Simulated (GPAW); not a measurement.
# Core-hole calculation of the Y L₃ edge in YIn (Pm-3m)

What does one-electron theory with a core hole give for the Y L₃ edge of YIn (Pm-3m)?

Program: GPAW 26.7.0. Level of theory: X-ray absorption from dipole matrix elements to empty bands, plane-wave PAW LDA. Results are calculated unless marked as measured.

**1. Starting point**

It takes space group Pm-3m (No. 221, cubic). Conventional cell: a = 3.810 Å, b = 3.810 Å, c = 3.810 Å, α = 90.00°, β = 90.00°, γ = 90.00°. In has 8 Y at 3.30 Å nearest. Nearest to Y lie 8 In at 3.30 Å. Farther neighbours are not listed.

Coordinates:

```xyz
2
Lattice="3.8100 0.0000 0.0000 0.0000 3.8100 0.0000 0.0000 0.0000 3.8100" Properties=species:S:1:pos:R:3 pbc="T T T"
In    0.0000    0.0000    0.0000
Y     1.9050    1.9050    1.9050
```

**2. The field without a hole**

A plain self-consistent run shows whether there is a gap, which decides the set-up of the core-hole run.

Contents of scf.py:

```python
import numpy as np
from ase import Atoms
from ase.parallel import parprint, paropen
from gpaw import GPAW, PW, FermiDirac, Mixer, MixerDif, setup_paths
from gpaw.test import gen
setup_paths.insert(0, '.')
gen('Y', name='nch2p', xcname='LDA', corehole=(2, 1, 0), write_xml=True)
from gpaw.mpi import world
world.barrier()

atoms = Atoms('InY',
    cell=[[3.81, 0, 0],
     [0, 3.81, 0],
     [0, 0, 3.81]],
    scaled_positions=[[0, 0, 0],
     [0.5, 0.5, 0.5]],
    pbc=True)
atoms.calc = calc = GPAW(legacy_gpaw=True, mode=PW(430, force_complex_dtype=True), xc='LDA', setups={1: 'nch2p'},
    kpts={'size': (7, 7, 7), 'gamma': True}, occupations=FermiDirac(0.05),
    charge=0, mixer=Mixer(0.1, 5, 50), maxiter=150,
    convergence={'density': 0.0001, 'eigenstates': 1e-6}, txt='scf.txt')
energy = atoms.get_potential_energy() + calc.get_reference_energy()
ef = calc.get_fermi_level()
out = dict(energy=energy, fermi=ef, forces=atoms.get_forces().tolist())
parprint(f'all-electron energy {energy:.4f} eV, Fermi level {ef:.4f} eV')
ev = np.array([[calc.get_eigenvalues(k, s) for k in range(len(calc.get_ibz_k_points()))] for s in range(calc.get_number_of_spins())])
out['homo'], out['lumo'], out['counts'] = ev[ev < ef].max(), ev[ev > ef].min(), sorted(set((ev < ef).sum((0, 2)).tolist()))
out['filled'] = (ev[:, 0] < ef).sum(1).tolist()
import json
with paropen('out.json', 'w') as f:
    json.dump(out, f)
```

Launch:

```console
> OMP_NUM_THREADS=1 mpirun -n 4 gpaw python scf.py
```

Numbers of over 12 decimals in the logs are rounded to 6 here.

What it wrote:

```text
Input parameters:
  convergence: {density: 0.0001,
                eigenstates: 1e-06}
  kpts: {gamma: True,
         size: (7, 7, 7)}
  maxiter: 150
  mixer: {backend: pulay,
          beta: 0.1,
          method: separate,
          nmaxold: 5,
          weight: 50}
  mode: {ecut: 430.0,
         force_complex_dtype: True,
         name: pw}
  occupations: {fixmagmom: False,
                name: fermi-dirac,
                width: 0.05}
  setups: {1: nch2p}

Initialize ...

[... PAW data sets ...]

Reference energy: -251822.176845  # eV

Spin-paired calculation

[... convergence settings ...]
Symmetries present (total): 48
  [... symmetry matrices ...]

343 k-points: 7 x 7 x 7 Monkhorst-Pack grid
20 k-points in the irreducible part of the Brillouin zone
       k-points in crystal coordinates                weights
   0:     0.00000000    0.00000000    0.00000000          1/343
   1:     0.14285714    0.00000000    0.00000000          6/343
   2:     0.14285714    0.14285714    0.00000000         12/343
   3:     0.14285714    0.14285714    0.14285714          8/343
   4:     0.28571429    0.00000000    0.00000000          6/343
   5:     0.28571429    0.14285714    0.00000000         24/343
   6:     0.28571429    0.14285714    0.14285714         24/343
   7:     0.28571429    0.28571429    0.00000000         12/343
   8:     0.28571429    0.28571429    0.14285714         24/343
   9:     0.28571429    0.28571429    0.28571429          8/343
          ...
  19:     0.42857143    0.42857143    0.42857143          8/343

Wave functions: Plane wave expansion
  Cutoff energy: 430.000 eV
  Number of coefficients (min, max): 1094, 1141
  Pulay-stress correction: 0.000000 eV/Ang^3 (de/decut=0.000000)
  Using FFTW library
  Wavefunction extrapolation:
    Improved wavefunction reuse through dual PAW basis

Occupation numbers: Fermi-Dirac:
  width: 0.0500  # eV

Eigensolver
   Davidson(niter=2)

Densities:
  Coarse grid: 20*20*20 grid
  Fine grid: 40*40*40 grid
  Total Charge: 0.000000

Density mixing:
  Method: separate
  Backend: pulay
  Linear mixing parameter: 0.1
  old densities: 5
  Width of damping distribution: 1.1
  Damping of long wavelength oscillations: 50

[... Hamiltonian set-up ...]
Number of atoms: 2
Number of atomic orbitals: 22
Number of bands in calculation: 19
Number of valence electrons: 24
Bands to converge: occupied

... initialized

Initializing position-dependent things.

Density initialized from atomic densities
Creating initial wave functions:
  19 bands from LCAO basis set

Positions:
   0 In     0.000000    0.000000    0.000000    ( 0.0000,  0.0000,  0.0000)
   1 Y      1.905000    1.905000    1.905000    ( 0.0000,  0.0000,  0.0000)

Unit cell:
           periodic     x           y           z      points  spacing
  1. axis:    yes    3.810000    0.000000    0.000000    20     0.1905
  2. axis:    yes    0.000000    3.810000    0.000000    20     0.1905
  3. axis:    yes    0.000000    0.000000    3.810000    20     0.1905

  Lengths:   3.810000   3.810000   3.810000
  Angles:   90.000000  90.000000  90.000000

Effective grid spacing dv^(1/3) = 0.1905

iter:   1    -9.809921
iter:   2    -9.764739   -2.17  -1.46
iter:   3    -9.667801   -1.69  -1.51
iter:   4    -9.675445   -3.01  -2.16
iter:   5    -9.675149c  -3.61  -2.18
iter:   6    -9.655392   -3.01  -2.25
iter:   7    -9.655708   -4.63  -2.87
iter:   8    -9.654976c  -4.66  -2.83
iter:   9    -9.654662c  -4.21  -3.04
iter:  10    -9.654609c  -5.67  -3.79
iter:  11    -9.654568c  -6.15c -3.92
iter:  12    -9.654554c  -6.28c -3.91
iter:  13    -9.654546c  -6.71c -4.07c

Converged after 13 iterations.

Dipole moment: (-0.000000, -0.000000, -0.000000) |e|*Ang

Energy contributions relative to reference atoms: (reference = -251822.176845)

Kinetic:         +3.581800
Potential:       -2.945495
External:        +0.000000
XC:             -10.413106
Entropy (-ST):   -0.009800
Local:           +0.127154
SIC:             +0.000000
--------------------------
Free energy:     -9.659446
Extrapolated:    -9.654546

Showing only first 2 kpts
 Kpt  Band  Eigenvalues  Occupancy
  0    10      6.85819    1.99513
  0    11      6.85819    1.99513
  0    12      9.91000    0.00000
  0    13      9.91000    0.00000

  1    10      6.48524    2.00000
  1    11      6.92697    1.98085
  1    12      9.01423    0.00000
  1    13      9.01423    0.00000

Fermi level: 7.15892

No gap
No difference between direct/indirect transitions

Forces in eV/Ang:
  0 In    0.00000    0.00000    0.00000
  1 Y    -0.00000    0.00000    0.00000
Scalar-relativistic atomic LDA calculation for Y (Yttrium, Z=39)
Core hole in 2p state (2p occupation: 6.0)
750 radial gridpoints.
|------------------------------------------------|
|------------------------------------------------|
[... the atom generator's iteration count ...]

Energy contributions:
-------------------------
Kinetic:    +3468.645094
XC:          -105.479064
Potential:  -6743.658531
-------------------------
Total:      -3380.492502

state      eigenvalue         ekin         rmax
-----------------------------------------------
1s^2.0 :  -618.543443   785.386613        0.025
2s^2.0 :   -84.799187   156.853497        0.141
2p^6.0 :   -75.594584   151.889632        0.113
3s^2.0 :   -13.512336    39.809453        0.422
3p^6.0 :   -10.520490    36.681922        0.416
3d^10.0:    -5.564517    31.548104        0.361
4s^2.0 :    -1.763072     8.054635        1.128
4p^6.0 :    -1.027192     6.241997        1.244
4d^1.0 :    -0.097195     2.169838        1.804
5s^2.0 :    -0.155371     0.952255        3.320
5p^0.0 :    -0.054980     0.500247        4.410
-----------------------------------------------
(units: Bohr and Hartree)

Generating PAW setup
Kinetic energy of the core from tauc = 3468.026130082191
Cutoffs:
rc(s)=2.510
rc(p)=2.490
rc(d)=2.430
rc(vbar)=2.450
rc(comp)=2.410
rc(nct)=2.510

Kinetic energy of the core states: 3411.009492
Charge: 0.0
Core electrons: 28.0
Valence electrons: 11.0
Pseudo-core charge: 0.003786
Shape function alpha=1.722
Pseudo-electron charge 7.472037
state    eigenvalue         norm
--------------------------------
4s(2) :    -1.763072     0.685202
5s(2) :    -0.155371     0.971849
4p(6) :    -1.027192     0.548140
5p(0) :    -0.054980     0.976393
4d(1) :    -0.097195     0.865310
*d    :     0.902805
--------------------------------

Diagonalizing with gridspacing h=0.050

state   all-electron     PAW
-------------------------------
4s:      -1.763072    -1.763529
4p:      -1.027192    -1.027856
4d:      -0.097195    -0.097523
*f:                    0.059866
-------------------------------
all-electron energy -251831.8314 eV, Fermi level 7.1589 eV
```

Elapsed: 7 s, on 4 MPI ranks of AMD EPYC 9R14 (Zen 4), shared host; peak memory 0.17 GiB; 23 s of CPU time.

The mesh shows no gap, so the system is treated as a metal and the core electron is put at the Fermi level (neutral cell).

**3. Spectrum without a core hole, Y atom 2**

Without a hole the spectrum is the empty density of states of the right symmetry on the absorber, weighted by matrix elements. It needs only the small cell and serves as the baseline. The data set with a hole of occupation 0 only carries the core orbital.

The absorber has 8 In at 3.30 Å and 6 Y at 3.81 Å (cube and octahedron, as in bcc, site symmetry m-3m).

Contents of xas.py:

```python
import numpy as np
from ase import Atoms
from ase.parallel import parprint, paropen
from gpaw import GPAW, PW, FermiDirac, Mixer, MixerDif, setup_paths
from gpaw.test import gen
setup_paths.insert(0, '.')
gen('Y', name='nch2p', xcname='LDA', corehole=(2, 1, 0), write_xml=True)
from gpaw.mpi import world
world.barrier()

atoms = Atoms('InY',
    cell=[[3.81, 0, 0],
     [0, 3.81, 0],
     [0, 0, 3.81]],
    scaled_positions=[[0, 0, 0],
     [0.5, 0.5, 0.5]],
    pbc=True)
atoms.calc = calc = GPAW(legacy_gpaw=True, mode=PW(430, force_complex_dtype=True), xc='LDA', setups={1: 'nch2p'},
    kpts={'size': (9, 9, 9), 'gamma': True}, occupations=FermiDirac(0.1),
    charge=0, mixer=Mixer(0.1, 5, 50), maxiter=150,
    convergence={'density': 0.0001, 'eigenstates': 1e-6}, txt='scf.txt')
energy = atoms.get_potential_energy() + calc.get_reference_energy()
ef = calc.get_fermi_level()
out = dict(energy=energy, fermi=ef, forces=atoms.get_forces().tolist())
parprint(f'all-electron energy {energy:.4f} eV, Fermi level {ef:.4f} eV')
ev = np.array([[calc.get_eigenvalues(k, s) for k in range(len(calc.get_ibz_k_points()))] for s in range(calc.get_number_of_spins())])
out['homo'], out['lumo'], out['counts'] = ev[ev < ef].max(), ev[ev > ef].min(), sorted(set((ev < ef).sum((0, 2)).tolist()))
out['filled'] = (ev[:, 0] < ef).sum(1).tolist()

from ase.units import Ha
from gpaw.xas import dipole_matrix_elements
nb = int(calc.get_number_of_electrons() / 2) + 41
top = nb
nscf = calc.fixed_density(kpts={'size': (7, 7, 7), 'gamma': True},
    convergence={'eigenstates': 1.0}, txt='nscf.txt')
nscf.diagonalize_full_hamiltonian(nbands=nb)
cell = atoms.cell.array
ops = [cell.T @ U.T @ np.linalg.inv(cell.T) for U in nscf.wfs.kd.symmetry.op_scc]
E = np.arange(-25, 34, 0.1)
fwhm = np.interp(E, [4, 25], [1.5, 3.5])
Y, X, zero, highest = 0, 0, 1e9, 1e9
for spin in range(nscf.get_number_of_spins()):
    wfs = nscf.wfs
    mine = wfs.bd.get_slice()  # this rank's bands
    A = dipole_matrix_elements(wfs.setups[1])
    eps = np.zeros((wfs.kd.nibzkpts, nb))
    d = np.zeros((3, A.shape[1], wfs.kd.nibzkpts, nb), complex)
    for kpt in wfs.kpt_u:
        if kpt.s == spin and 1 in kpt.P_ani:
            eps[kpt.k, mine] = kpt.eps_n * Ha
            d[:, :, kpt.k, mine] = (kpt.weight * wfs.nspins / 2) ** 0.5 * np.inner(A, kpt.P_ani[1])
    world.sum(eps)
    world.sum(d)
    T = np.einsum('amkn,bmkn->abkn', d, d.conj()).real
    T = sum(np.einsum('ai,ijkn,bj->abkn', R, T, R) for R in ops) / len(ops)
    empty = eps > ef
    zero, highest = min(zero, eps[empty].min()), min(highest, eps[:, top - 1].min())
    lines = [(eps, T, empty)] if spin == 0 else lines + [(eps, T, empty)]
for eps, T, empty in lines:
    f = np.einsum('aakn->akn', T).reshape(3, -1)
    x = eps.ravel() - zero
    w = np.interp(x, E, fwhm) / 2.35482
    g = np.exp(-0.5 * ((E[:, None] - x) / w) ** 2) / (w * (2 * np.pi) ** 0.5)
    Y = Y + (f * empty.ravel()) @ g.T
    X = X + (f * ~empty.ravel()) @ g.T
out.update(E=E.round(2).tolist(), xas=Y.tolist(), xes=X.tolist(), zero=zero, valid=highest - zero, nk=len(eps), nb=nb)
for i in range(0, len(E), 10):
    parprint(f'{E[i]:7.2f}', *(f'{v:10.3e}' for v in Y[:, i]))
import json
with paropen('out.json', 'w') as f:
    json.dump(out, f)
```

Launch:

```console
> OMP_NUM_THREADS=1 mpirun -n 4 gpaw python xas.py
```

What it wrote:

```text
Input parameters:
  convergence: {density: 0.0001,
                eigenstates: 1e-06}
  kpts: {gamma: True,
         size: (9, 9, 9)}
  maxiter: 150
  mixer: {backend: pulay,
          beta: 0.1,
          method: separate,
          nmaxold: 5,
          weight: 50}
  mode: {ecut: 430.0,
         force_complex_dtype: True,
         name: pw}
  occupations: {fixmagmom: False,
                name: fermi-dirac,
[...]
*d    :     0.902805
--------------------------------

Diagonalizing with gridspacing h=0.050

state   all-electron     PAW
-------------------------------
4s:      -1.763072    -1.763529
4p:      -1.027192    -1.027856
4d:      -0.097195    -0.097523
*f:                    0.059866
-------------------------------
all-electron energy -251831.8374 eV, Fermi level 7.1166 eV
[...]
32.00  9.926e-06  9.926e-06  9.926e-06
  33.00  1.041e-05  1.041e-05  1.041e-05
[key lines of the parts left out:]
Converged after 12 iterations.
Dipole moment: (-0.000000, -0.000000, -0.000000) |e|*Ang
Free energy:     -9.681460
Fermi level: 7.11664
```

It took 13 s on 4 MPI ranks; peak memory 0.33 GiB.

The Y L₃ spectrum, Y atom 2, no core hole (energy from the lowest empty level; intensity scaled to a mean of 1 over the first 20 eV):

```
E (eV)  intensity
  -2.0       0.00
  -1.0       0.07
   0.0       0.73
   1.0       1.51
   2.0       1.72
   3.0       1.76
   4.0       2.23
   5.0       1.80
   6.0       1.29
   7.0       1.20
   8.0       0.86
   9.0       0.63
  10.0       0.47
  11.0       0.40
  12.0       0.43
  13.0       0.54
  14.0       0.75
  15.0       0.88
  16.0       0.80
  17.0       0.66
  18.0       0.59
  19.0       0.61
  20.0       0.67
  21.0       0.67
  22.0       0.65
  23.0       0.62
  24.0       0.58
  25.0       0.56
  26.0       0.58
  27.0       0.62
  28.0       0.64
  29.0       0.62
  30.0       0.56
  31.0       0.49
  32.0       0.47
```

Main maxima below 30 eV (height): 4.2 eV (2.28), 15.0 eV (0.88), 20.4 eV (0.67) and 28.2 eV (0.64). At an L edge the dipole rule selects empty d (and weakly s) states on the absorber, and the strong line at the onset measures the empty part of its d band.

The same matrix elements for filled bands give the Y L₃ emission of Y atom 2 (ground-state approximation; energy from the lowest empty level, largest value 1):

```
E (eV)  emission
-24.00      0.00
-23.25      0.00
-22.50      0.00
-21.75      0.00
-21.00      0.00
-20.25      0.00
-19.50      0.00
-18.75      0.00
-18.00      0.00
-17.25      0.00
-16.50      0.00
-15.75      0.00
-15.00      0.00
-14.25      0.00
-13.50      0.00
-12.75      0.00
-12.00      0.00
-11.25      0.00
-10.50      0.00
 -9.75      0.00
 -9.00      0.00
 -8.25      0.01
 -7.50      0.02
 -6.75      0.04
 -6.00      0.08
 -5.25      0.11
 -4.50      0.08
 -3.75      0.10
 -3.00      0.26
 -2.25      0.60
 -1.50      0.87
 -0.75      1.00
  0.00      0.68
  0.75      0.17
  1.50      0.01
  2.25      0.00
  3.00      0.00
```

Emission maxima: -0.8 eV (1.00).

**4. Reference energy of the supercell**

The photon energy needs a difference of total energies, so the cell and mesh of the coming hole run are first run without a hole.

scf.py, as its differences from that of step 2:

```diff
@@ -10,11 +10,17 @@
 
-atoms = Atoms('InY',
-    cell=[[3.81, 0, 0],
-     [0, 3.81, 0],
-     [0, 0, 3.81]],
+atoms = Atoms('In4Y4',
+    cell=[[3.81, 3.81, 3.81],
+     [-3.81, 3.81, -3.81],
+     [-3.81, 3.81, 3.81]],
     scaled_positions=[[0, 0, 0],
-     [0.5, 0.5, 0.5]],
+     [0.5, 0.5, 0],
+     [0, 0.5, 0.5],
+     [0.5, 0, 0.5],
+     [0.5, 0, 0],
+     [0, 0.5, 0],
+     [0.5, 0.5, 0.5],
+     [0, 0, 0.5]],
     pbc=True)
-atoms.calc = calc = GPAW(legacy_gpaw=True, mode=PW(430, force_complex_dtype=True), xc='LDA', setups={1: 'nch2p'},
-    kpts={'size': (7, 7, 7), 'gamma': True}, occupations=FermiDirac(0.05),
+atoms.calc = calc = GPAW(legacy_gpaw=True, mode=PW(430, force_complex_dtype=True), xc='LDA', setups={4: 'nch2p'},
+    kpts={'size': (5, 5, 5), 'gamma': True}, occupations=FermiDirac(0.1),
     charge=0, mixer=Mixer(0.1, 5, 50), maxiter=150,
```

Launch:

```console
> OMP_NUM_THREADS=1 mpirun -n 4 gpaw python scf.py
```

What it wrote:

```text
Input parameters:
  convergence: {density: 0.0001,
                eigenstates: 1e-06}
  kpts: {gamma: True,
         size: (5, 5, 5)}
  maxiter: 150
  mixer: {backend: pulay,
          beta: 0.1,
          method: separate,
          nmaxold: 5,
          weight: 50}
  mode: {ecut: 430.0,
         force_complex_dtype: True,
         name: pw}
  occupations: {fixmagmom: False,
                name: fermi-dirac,
[...]
5s(2) :    -0.155371     0.971849
4p(6) :    -1.027192     0.548140
5p(0) :    -0.054980     0.976393
4d(1) :    -0.097195     0.865310
*d    :     0.902805
--------------------------------

Diagonalizing with gridspacing h=0.050

state   all-electron     PAW
-------------------------------
4s:      -1.763072    -1.763529
4p:      -1.027192    -1.027856
4d:      -0.097195    -0.097523
*f:                    0.059866
-------------------------------
all-electron energy -1007327.3408 eV, Fermi level 7.1417 eV
[key lines of the parts left out:]
Converged after 16 iterations.
Dipole moment: (0.000000, -0.000000, -0.000000) |e|*Ang
Free energy:    -38.716082
Fermi level: 7.14166
```

It took 21 s on 4 MPI ranks; peak memory 0.29 GiB.

Reference energy: -1007327.341 eV with the cores included.

(Part 1 of 3 ends here.)

[Banner, clock and machine lines of the logs are left out without a mark of their own.]

[Logs are printed without paths, hosts, clocks, repeated set-up lines and the standing remarks that a program may print on its own settings, such as how far it seeks lower states.]

[Hosts, paths, dates, database ids (printed as entryN), source tags and the programs' standing remarks are cut or masked in the printed files.]

[Lists of maxima count a maximum above −3 eV only where it reaches 4 % of the highest in the window and stands out from its surroundings by 2 % of it (1.5 % where it reaches 55 %); shoulders and weaker maxima are passed over, and of the rest the first, up to two pre-edge ones and the few strongest are named.]
